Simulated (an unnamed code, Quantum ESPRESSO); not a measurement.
# honeycomb CdO, layer by layer, part 4 of 7

Wanted: polarisability and band edges of honeycomb CdO, layer by layer.

Quantum ESPRESSO 7.5; plane-wave DFT, PBE, GBRV ultrasoft pseudopotentials; geometry by the unnamed code with PAW datasets.

So far. Step 6 (Electrostatic potential, 1 layer): The slope in the vacuum is 0.100 eV/Å for an applied 0.10 V/Å, as it should be. Step 7 (Bands along a path, 1 layer: no field): Along this path the valence top lies at Γ and the conduction bottom at Γ.

**9. Relaxation with the unnamed code, 2 layers**

Level of this step: plane-wave DFT, PBE-D3(BJ), unnamed-code PAW (unnamed code).

System of this step: honeycomb CdO, 2 layers, AA' stacking. The cell holds 4 atoms: 2 O and 2 Cd. Its edges and angles: a = 3.680 Å, b = 3.680 Å, c = 20.300 Å, α = 90.0°, β = 90.0°, γ = 120.0°. It derives from CdO. Vacuum lies along c.

The input, input.yaml:

```yaml
crystal:
  lattice:
    - [3.68, 0.0, 0.0]
    - [-1.84, 3.1869734859, 0.0]
    - [0.0, 0.0, 20.3]
  atoms:
    - { symbol: O, position: [0.6666666667, 0.3333333333, 0.4187192118] }
    - { symbol: Cd, position: [0.3333333333, 0.6666666667, 0.4187192118] }
    - { symbol: O, position: [0.3333333333, 0.6666666667, 0.5812807882] }
    - { symbol: Cd, position: [0.6666666667, 0.3333333333, 0.5812807882] }
kpoints:
  mp_grid: { grid: [12, 12, 1] }
hamiltonian:
  xc: pbe
  dispersion: d3bj
scf:
  occupations: { method: fermi_dirac, width: 0.05 }
  convergence: { dr2_threshold: 1.0e-08 }
efield:
  axis: 3
  dipole_correction: true
  ramp_position: 0.97
  ramp_width: 0.04
relax:
  f_tol: 0.01
  cell: { fix: [c, alpha, beta] }
output:
  write_potential: true
  write_density: true
  volumetric_format: npy
```

On the command line:

```sh
$ dft run input.yaml --threads 4 --pin off --max-ram 8192MiB --backend cpu --events-out ev --progress --plain --runs-dir out
```

Numbers of over 12 decimals in the logs are rounded to 6 here.

Output:

```text
[...]
Crystal: 4 atoms, lattice volume = 238.080 Å³
Basis set: ecut = 420 eV, 4651 PW (Γ), exchange–correlation on 50×50×288 points (8 copies of the dense FFT grid, shifted against one another)
Bands: 32, of which v1, the nominal top of the filled ones, is band 26 counted from 1 (25 counted from 0)
Symmetry: 6 space group operations
k-points: 19 of 144 (time reversal used)
[...]
SCF iter   1: F=—  HF=-17642.552143 eV  |F-HF|=—  |Δ(HF+E_count)|=         —  Δρ=1.75e-3  dr2=4.62e-3  ethr=1.77e-3  p=0.000 e·Å  D=1.69e-5 V/Å  ΔV_dip=-0.00 eV  dr2_dipole=5.85e-10  V_vac-E_F(+/−)=4.60/4.60 eV  ⟨swp⟩=6.8  Hψ=2780  notcnv=0
[...]
SCF iter   8: F=-17642.553892 eV  HF=-17642.553892 eV  |F-HF|=2.59e-8  |Δ(HF+E_count)|=   3.11e-8  Δρ=1.99e-6  dr2=5.91e-9  ethr=1.92e-11  p=0.000 e·Å  D=2.10e-6 V/Å  ΔV_dip=-0.00 eV  dr2_dipole=5.34e-12  V_vac-E_F(+/−)=4.79/4.79 eV  ⟨swp⟩=6.0  Hψ=3539  notcnv=0
SCF 1 converged in 8 iterations: F = -17642.553892 eV  dr2 = 5.91e-9
[...]
relax step   1: F+E_penalty+E_count = -17642.55389231 eV  Δ(F+E_penalty+E_count) = +0.000e0 eV  max|allowed force component| = 2.910e-1 eV/Å  Δτ_max = 0.0000 Å  P = -0.466 GPa  Ω = 238.080 Å³  fix = [c, alpha, beta]  reactions: c -0.926 GPa  (8 SCF iters, accepted)
Crystal: 4 atoms, lattice volume = 237.390 Å³
[...]
SCF iter  10: F=-17642.730435 eV  HF=-17642.730435 eV  |F-HF|=1.54e-9  |Δ(HF+E_count)|=   8.81e-9  Δρ=8.88e-7  dr2=1.08e-9  ethr=1.92e-11  p=-0.000 e·Å  D=-7.29e-7 V/Å  ΔV_dip=0.00 eV  dr2_dipole=3.10e-12  V_vac-E_F(+/−)=4.80/4.80 eV  ⟨swp⟩=6.0  Hψ=3417  notcnv=0
SCF 2 converged in 10 iterations: F = -17642.730435 eV  dr2 = 1.08e-9
relax step   2: F+E_penalty+E_count = -17642.73043536 eV  Δ(F+E_penalty+E_count) = -1.765e-1 eV  max|allowed force component| = 2.888e-1 eV/Å  Δτ_max = 0.1995 Å  P = -0.034 GPa  Ω = 237.390 Å³  energy of the carried Pulay correction = +5.044e-4 eV  fix = [c, alpha, beta]  reactions: c -0.980 GPa  (10 SCF iters, accepted)
Crystal: 4 atoms, lattice volume = 238.679 Å³
Basis set: ecut = 420 eV, 4675 PW (Γ), exchange–correlation on 50×50×288 points (8 copies of the dense FFT grid, shifted against one another)
[...]
SCF iter  10: F=-17642.874148 eV  HF=-17642.874148 eV  |F-HF|=2.66e-10  |Δ(HF+E_count)|=   1.08e-9  Δρ=8.52e-7  dr2=1.64e-9  ethr=1.92e-11  p=0.000 e·Å  D=9.64e-7 V/Å  ΔV_dip=-0.00 eV  dr2_dipole=2.44e-11  V_vac-E_F(+/−)=4.79/4.79 eV  ⟨swp⟩=8.0  Hψ=3231  notcnv=0
SCF 3 converged in 10 iterations: F = -17642.874148 eV  dr2 = 1.64e-9
relax step   3: F+E_penalty+E_count = -17642.87414769 eV  Δ(F+E_penalty+E_count) = -1.437e-1 eV  max|allowed force component| = 6.834e-2 eV/Å  Δτ_max = 0.1957 Å  P = +0.751 GPa  Ω = 238.679 Å³  energy of the carried Pulay correction = -4.372e-4 eV  fix = [c, alpha, beta]  reactions: c -0.105 GPa  (10 SCF iters, accepted)
[...]
relax step   4: F+E_penalty+E_count = -17642.86790526 eV  Δ(F+E_penalty+E_count) = +6.242e-3 eV  max|allowed force component| = 3.170e-1 eV/Å  Δτ_max = 0.0921 Å  P = +0.226 GPa  Ω = 248.433 Å³  energy of the carried Pulay correction = -7.399e-3 eV  fix = [c, alpha, beta]  reactions: c +0.760 GPa  (9 SCF iters, accepted)
[...]
relax step   5: F+E_penalty+E_count = -17642.87232756 eV  Δ(F+E_penalty+E_count) = -4.422e-3 eV  max|allowed force component| = 1.776e-1 eV/Å  Δτ_max = 0.0894 Å  P = -0.790 GPa  Ω = 249.513 Å³  energy of the carried Pulay correction = -8.152e-3 eV  fix = [c, alpha, beta]  reactions: c -0.542 GPa  (9 SCF iters, accepted)
[...]
relax step   6: F+E_penalty+E_count = -17642.89643515 eV  Δ(F+E_penalty+E_count) = -2.411e-2 eV  max|allowed force component| = 1.660e-2 eV/Å  Δτ_max = 0.0374 Å  P = -0.011 GPa  Ω = 245.627 Å³  energy of the carried Pulay correction = -5.424e-3 eV  fix = [c, alpha, beta]  reactions: c -0.025 GPa  (9 SCF iters, accepted)
[...]
relax step   7: F+E_penalty+E_count = -17642.89657512 eV  Δ(F+E_penalty+E_count) = -1.400e-4 eV  max|allowed force component| = 1.772e-3 eV/Å  Δτ_max = 0.0048 Å  P = -0.011 GPa  Ω = 245.566 Å³  energy of the carried Pulay correction = -5.381e-3 eV  fix = [c, alpha, beta]  reactions: c -0.037 GPa  (6 SCF iters, accepted)
[...]
SCF iter   6: F=-17642.902755 eV  HF=-17642.902755 eV  |F-HF|=5.47e-9  |Δ(HF+E_count)|=   6.02e-8  Δρ=1.33e-6  dr2=5.51e-9  ethr=2.53e-12  p=0.000 e·Å  D=2.24e-6 V/Å  ΔV_dip=-0.00 eV  dr2_dipole=2.54e-10  V_vac-E_F(+/−)=4.83/4.83 eV  ⟨swp⟩=7.1  Hψ=3520  notcnv=0
SCF 8 converged in 6 iterations: F = -17642.902755 eV  dr2 = 5.51e-9
relax step   8: F+E_penalty+E_count = -17642.90275538 eV  Δ(F+E_penalty+E_count) = -6.180e-3 eV  max|allowed force component| = 1.809e-3 eV/Å  Δτ_max = 0.0000 Å  P = +0.026 GPa  Ω = 245.566 Å³  fix = [c, alpha, beta]  reactions: c -0.007 GPa  stress off target by 4.28e-2 GPa on what of the cell is left free  SCF on the basis re-selected at this cell (its energy is not comparable with the rows above)  (6 SCF iters)
basis re-selected at this cell: Δ(F+E_penalty+E_count) = -6.180e-3 eV, ΔP = +0.037 GPa vs the last step (what re-selecting the basis moved, of the pressure what is left beyond the Pulay correction that the steps carried, after the strain that the cell walked since its last selection, with what the two solves' SCF thresholds leave and, on support functions, any second-order correction that the steps lacked; it is no m [...]
[...]
SCF converged after 6 iterations
an eigenvalue changed by more than its tolerance at an iteration that met the thresholds in force, so the SCF went on 2 times, its first undamped step at iteration 5: the last check found none over its tolerance
Free energy (F): -17642.902755 eV
[...]
Internal energy: -17642.902698 eV  (E = F + TS)
E sigma→0 (E₀):  -17642.902727 eV
Entropy (-TS):   -0.000057 eV (-0.014 meV/atom)
Fermi energy:    -1.112904 eV
Dipole field:    D = -0.000017 V/Å  (p = -0.000023 e·Å, saw-weighted, corrected)
Work function:   Φ+ = 4.8318 eV   Φ− = 4.8314 eV
[...]
--- Forces (eV/Å), atoms counted from 1 ---
  atom   1  O     -0.00000000     0.00000000     0.00081706
  atom   2  Cd     0.00000000    -0.00000000     0.00175924
  atom   3  O      0.00000000     0.00000000    -0.00077037
  atom   4  Cd     0.00000000     0.00000000    -0.00181003
  max |Σ_I F_I| component: 4.11e-6 eV/Å
--- Stress (GPa, compression-positive) ---
        0.042775       0.000000       0.000000
        0.000000       0.042775      -0.000000
        0.000000      -0.000000      -0.007069
  P = ⅓ Tr σ = 0.0262 GPa (0.262 kbar)
--- Band table (eV; the first three rows and the last of 19) ---
  k-point 0: bands = [... 22 lower, -1.7020, -1.7020, -1.4287, -1.4287, -0.8556, 1.0372, 3.3187, 3.6809, ... 2 higher]
  k-point 1: bands = [... 22 lower, -1.8657, -1.8042, -1.7807, -1.5119, -0.3955, 1.1793, 3.4031, 3.7939, ... 2 higher]
  k-point 2: bands = [... 22 lower, -2.4225, -2.0807, -1.9166, -1.7408, 0.3188, 1.5447, 3.6484, 4.1255, ... 2 higher]
  k-point 18: bands = [... 22 lower, -4.5090, -3.6748, -2.0656, -2.0655, 4.3024, 4.3025, 5.6891, 5.7912, ... 2 higher]
--- Relaxed structure (7 steps of the walk, 7 accepted, 1 SCFs on fresh bases) ---
[...]
cell:  # Å, volume = 245.5660 Å³
    - [3.737410, 0.0, 0]
    - [-1.868705, 3.236692, 0]
    - [0, 0, 20.3]
  atoms:
    - { symbol: O, position: [0.666667, 0.333333, 0.438316] }
    - { symbol: Cd, position: [0.333333, 0.666667, 0.439193] }
    - { symbol: O, position: [0.333333, 0.666667, 0.561684] }
    - { symbol: Cd, position: [0.666667, 0.333333, 0.560807] }
```

Run time: 21 s. Hardware: 4 threads of Arm Neoverse V2, shared host; peak memory 0.56 GiB; 79 s of CPU time.

The steps of the relaxation:

| step | energy less that of the first step (eV) | largest force component (eV/Å) | pressure (GPa) | volume (Å³) |
| --- | --- | --- | --- | --- |
| 1 | 0.0000 | 0.2910 | -0.47 | 238.08 |
| 2 | -0.1765 | 0.2888 | -0.03 | 237.39 |
| 3 | -0.3203 | 0.0683 | 0.75 | 238.68 |
| 4 | -0.3140 | 0.3170 | 0.23 | 248.43 |
| 5 | -0.3184 | 0.1776 | -0.79 | 249.51 |
| 6 | -0.3425 | 0.0166 | -0.01 | 245.63 |
| 7 | -0.3427 | 0.0018 | -0.01 | 245.57 |
| 8* | -0.3489 | 0.0018 | 0.03 | 245.57 |

Relaxation steps marked * repeat the geometry before them on a plane-wave basis chosen anew for their cell, so energy and pressure can jump there.

Forces are held to the 6 operations that the run works with; a distortion that breaks them can't arise in this run.

| cell as run | before | after | change |
| --- | --- | --- | --- |
| a (Å) | 3.680 | 3.737 | +1.6 % |
| b (Å) | 3.680 | 3.737 | +1.6 % |

The atoms that moved most (Å, along periodic axes as changes of fractional coordinates times the final cell, across vacuum about the mean position):

| atom | dx | dy | dz | length |
| --- | --- | --- | --- | --- |
| Cd4 | 0.000 | 0.000 | -0.416 | 0.416 |
| Cd2 | 0.000 | 0.000 | 0.416 | 0.416 |
| O1 | 0.000 | 0.000 | 0.398 | 0.398 |
| O3 | 0.000 | 0.000 | -0.398 | 0.398 |

The relaxed structure:

```xyz
4
Lattice="3.7374 0.0000 0.0000 -1.8687 3.2367 0.0000 0.0000 0.0000 20.3000" Properties=species:S:1:pos:R:3
O     1.8687    1.0789    8.8978
Cd    0.0000    2.1578    8.9156
O     0.0000    2.1578   11.4022
Cd    1.8687    1.0789   11.3844
```

Numbers from this step:

```
free energy                                                      : -17642.9028 eV
Fermi energy                                                     : -1.113 eV
gap by band count                                                : 0.5731 eV
dipole along the normal                                          : -2.32e-5 e·Å
vacuum level at the upper face over a Fermi level inside the gap : 4.832 eV
vacuum level at the lower face over a Fermi level inside the gap : 4.831 eV
```

**10. Self-consistent run, 2 layers: no field**

Level of this step: plane-wave DFT, PBE, GBRV ultrasoft pseudopotentials (Quantum ESPRESSO 7.5).

The input, n2.f0.in:

```
&control
  prefix = 'n2.f0'
  outdir = './out'
  pseudo_dir = './pseudo'
  calculation = 'scf'
  tprnfor = .true.
  tefield = .true.
  dipfield = .true.
/
&system
  ibrav = 0
  nat = 4
  ntyp = 2
  ecutwfc = 40
  ecutrho = 200
  occupations = 'smearing'
  smearing = 'fd'
  degauss = 0.004
  edir = 3
  emaxpos = 0.97
  eopreg = 0.04
  eamp = 0.0
  nbnd = 22
/
&electrons
  conv_thr = 1e-09
  mixing_beta = 0.4
  electron_maxstep = 120
  mixing_mode = 'plain'
/
ATOMIC_SPECIES
  O   15.9990  o_pbe_v1.2.uspp.F.UPF
  Cd  112.4140  cd_pbe_v1.uspp.F.UPF
CELL_PARAMETERS angstrom
  3.73741048714923 0.00000000000000 0.00000000000000
  -1.86870524357462 3.23669242624161 -0.00000000000000
  0.00000000000000 -0.00000000000000 20.30000000000000
ATOMIC_POSITIONS crystal
  O   0.666666666667 0.333333333333 0.438316434862
  Cd  0.333333333333 0.666666666667 0.439192723742
  O   0.333333333333 0.666666666667 0.561683601320
  Cd  0.666666666667 0.333333333333 0.560807240076
K_POINTS automatic
  12 12 1 0 0 0
```

On the command line:

```sh
$ OMP_NUM_THREADS=1 mpirun -n 4 pw.x -nk 4 -in n2.f0.in > n2.f0.out
```

Output:

```text
[banner, memory and clock lines left out]
Program PWSCF v.7.5 starts
[...]
number of electrons       =        36.00
     number of Kohn-Sham states=           22
     kinetic-energy cutoff     =      40.0000  Ry
     charge density cutoff     =     200.0000  Ry
[...]
number of k points=    74  Fermi-Dirac smearing, width (Ry)=  0.0040
[...]
Dense  grid:    79037 G-vectors     FFT dimensions: (  32,  32, 180)
[...]
negative rho (up, down):  4.567E-02 0.000E+00
[...]
Starting wfcs are   26 randomized atomic wfcs
[...]
negative rho (up, down):  4.496E-02 0.000E+00
[...]
estimated scf accuracy    <       0.58998520 Ry
[...]
negative rho (up, down):  4.531E-02 0.000E+00
[...]
estimated scf accuracy    <       0.18138821 Ry
[...]
negative rho (up, down):  4.589E-02 0.000E+00
[...]
estimated scf accuracy    <       0.01171258 Ry
[...]
negative rho (up, down):  4.619E-02 0.000E+00
[...]
estimated scf accuracy    <       0.00137099 Ry
[...]
negative rho (up, down):  4.627E-02 0.000E+00
[...]
estimated scf accuracy    <       0.00005310 Ry
[...]
negative rho (up, down):  4.635E-02 0.000E+00
[...]
estimated scf accuracy    <       0.00001662 Ry
[...]
negative rho (up, down):  4.640E-02 0.000E+00
[...]
estimated scf accuracy    <       0.00000242 Ry
[...]
negative rho (up, down):  4.640E-02 0.000E+00
[...]
estimated scf accuracy    <       0.00000159 Ry
[...]
negative rho (up, down):  4.640E-02 0.000E+00
[...]
estimated scf accuracy    <       0.00000013 Ry
[...]
negative rho (up, down):  4.640E-02 0.000E+00
[...]
estimated scf accuracy    <       0.00000002 Ry
[...]
negative rho (up, down):  4.640E-02 0.000E+00
[...]
Total length         36.8270 bohr
[...]
estimated scf accuracy    <          4.3E-09 Ry
[...]
negative rho (up, down):  4.640E-02 0.000E+00
[...]
Computed dipole along edir(3) :
        Dipole                0.0000 Ry au,          0.0001 Debye
        Dipole field          0.0000 Ry au,
        Potential amp.       -0.0000 Ry
        Total length         36.8270 bohr
[...]
the Fermi energy is    -1.6303 ev
!    total energy              =    -294.00559296 Ry
     estimated scf accuracy    <          9.8E-10 Ry
     smearing contrib. (-TS)   =      -0.00000888 Ry
     internal energy E=F+TS    =    -294.00558408 Ry
[...]
one-electron contribution =   -1522.42620537 Ry
     hartree contribution      =     781.31529525 Ry
     xc contribution           =     -93.38611829 Ry
     ewald contribution        =     540.49144433 Ry
     electric field correction =       0.00000000 Ry
     convergence has been achieved in  12 iterations
     negative rho (up, down):  4.640E-02 0.000E+00
[...]
Total force =     0.005680     Total SCF correction =     0.000088
[...]
```

Numbers from this step:

```
free energy                          : -4000.1499 eV
energy at zero smearing              : -4000.1498 eV
Fermi energy                         : -1.630 eV
dipole along the normal              : 2.08e-5 e·Å
valence top, on the run's zero       : -1.934 eV
conduction bottom, on the run's zero : -1.393 eV
gap by band count                    : 0.5417 eV
```

**11. Electrostatic potential, 2 layers**

The input, n2.f0.pot.in:

```
&inputpp
  prefix = 'n2.f0'
  outdir = './out'
  filplot = 'n2.f0.pot.dat'
  plot_num = 11
/
```

On the command line:

```sh
$ OMP_NUM_THREADS=1 mpirun -n 4 pp.x -in n2.f0.pot.in > n2.f0.pot.out
```

This step gave:

* slope of the potential above: 2.87e-5 eV/Å
* upper vacuum line continued to the top atoms, over the valence top: 5.128 eV
* slope of the potential below: -2.27e-5 eV/Å
* lower vacuum line continued to the bottom atoms, over the valence top: 5.129 eV
* vacuum level at the upper face over the valence top of the mesh: 5.128 eV
* vacuum level at the lower face over the valence top of the mesh: 5.129 eV

**12. Self-consistent run, 2 layers: field 0.1 V/Å**

n2.f1.in is the input of step 10 with these lines changed:

```diff
@@ -1,3 +1,3 @@
 &control
-  prefix = 'n2.f0'
+  prefix = 'n2.f1'
   outdir = './out'
@@ -21,3 +21,3 @@
   eopreg = 0.04
-  eamp = 0.0
+  eamp = 0.00194469
   nbnd = 22
@@ -29,2 +29,3 @@
   mixing_mode = 'plain'
+  startingpot = 'file'
 /
```

On the command line:

```sh
$ cp -r out/n2.f0.save out/n2.f1.save
$ OMP_NUM_THREADS=1 mpirun -n 4 pw.x -nk 4 -in n2.f1.in > n2.f1.out
```

Output:

```text
[banner, memory and clock lines left out]
Program PWSCF v.7.5 starts
[...]
number of electrons       =        36.00
     number of Kohn-Sham states=           22
     kinetic-energy cutoff     =      40.0000  Ry
     charge density cutoff     =     200.0000  Ry
[...]
number of k points=    74  Fermi-Dirac smearing, width (Ry)=  0.0040
[...]
Dense  grid:    79037 G-vectors     FFT dimensions: (  32,  32, 180)
[...]
The initial density is read from file :
[...]
negative rho (up, down):  4.640E-02 0.000E+00
[...]
Starting wfcs are   26 randomized atomic wfcs
[...]
negative rho (up, down):  4.637E-02 0.000E+00
[...]
estimated scf accuracy    <       0.00171131 Ry
[...]
negative rho (up, down):  4.636E-02 0.000E+00
[...]
estimated scf accuracy    <       0.00187446 Ry
[...]
negative rho (up, down):  4.635E-02 0.000E+00
[...]
estimated scf accuracy    <       0.00002904 Ry
[...]
negative rho (up, down):  4.637E-02 0.000E+00
[...]
estimated scf accuracy    <       0.00000114 Ry
[...]
negative rho (up, down):  4.639E-02 0.000E+00
[...]
estimated scf accuracy    <       0.00000042 Ry
[...]
negative rho (up, down):  4.640E-02 0.000E+00
[...]
estimated scf accuracy    <       0.00000008 Ry
[...]
negative rho (up, down):  4.640E-02 0.000E+00
[...]
estimated scf accuracy    <          6.9E-09 Ry
[...]
negative rho (up, down):  4.640E-02 0.000E+00
[...]
estimated scf accuracy    <          2.3E-09 Ry
[...]
negative rho (up, down):  4.640E-02 0.000E+00
[...]
Computed dipole along edir(3) :
        Dipole                0.0558 Ry au,          0.1419 Debye
        Dipole field          0.0004 Ry au,
        E field amplitude [Ha a.u.]:  1.9447E-03
        Potential amp.        0.1120 Ry
        Total length         36.8270 bohr
[...]
the Fermi energy is    -1.6146 ev
!    total energy              =    -294.00570150 Ry
     estimated scf accuracy    <          5.8E-10 Ry
     smearing contrib. (-TS)   =      -0.00000902 Ry
     internal energy E=F+TS    =    -294.00569248 Ry
[...]
one-electron contribution =   -1522.42429873 Ry
     hartree contribution      =     781.31341408 Ry
     xc contribution           =     -93.38605862 Ry
     ewald contribution        =     540.49144433 Ry
     electric field correction =      -0.00019353 Ry
     convergence has been achieved in   9 iterations
     negative rho (up, down):  4.640E-02 0.000E+00
[...]
Total force =     0.006224     Total SCF correction =     0.000186
[...]
```

This step gave:

- free energy: -4000.1514 eV
- energy at zero smearing: -4000.1513 eV
- Fermi energy: -1.615 eV
- dipole along the normal: 0.02954 e·Å
- valence top, on the run's zero: -1.918 eV
- conduction bottom, on the run's zero: -1.378 eV
- gap by band count: 0.5396 eV

**13. Potential by pp.x, 2 layers**

The input, n2.f1.pot.in:

```
&inputpp
  prefix = 'n2.f1'
  outdir = './out'
  filplot = 'n2.f1.pot.dat'
  plot_num = 11
/
```

On the command line:

```sh
$ OMP_NUM_THREADS=1 mpirun -n 4 pp.x -in n2.f1.pot.in > n2.f1.pot.out
```

This step gave:

* slope of the potential above: 0.1000 eV/Å
* upper vacuum line continued to the top atoms, over the valence top: 5.032 eV
* slope of the potential below: 0.09997 eV/Å
* lower vacuum line continued to the bottom atoms, over the valence top: 5.224 eV

The slope in the vacuum is 0.100 eV/Å for an applied 0.10 V/Å, as it should be.

(Continued in part 5 of 7.)

[Logs are printed without paths, hosts, clocks, repeated set-up lines and the standing remarks that a program may print on its own settings, such as how far it seeks lower states.]

[Hosts, paths, dates, database ids (printed as entryN), source tags and the programs' standing remarks are cut or masked in the printed files.]

[Maps of the electrostatic potential energy from the unnamed code leave out the sawtooth potential of an applied field or a dipole correction, so their vacuum need not be flat; planar profiles and work functions include it.]
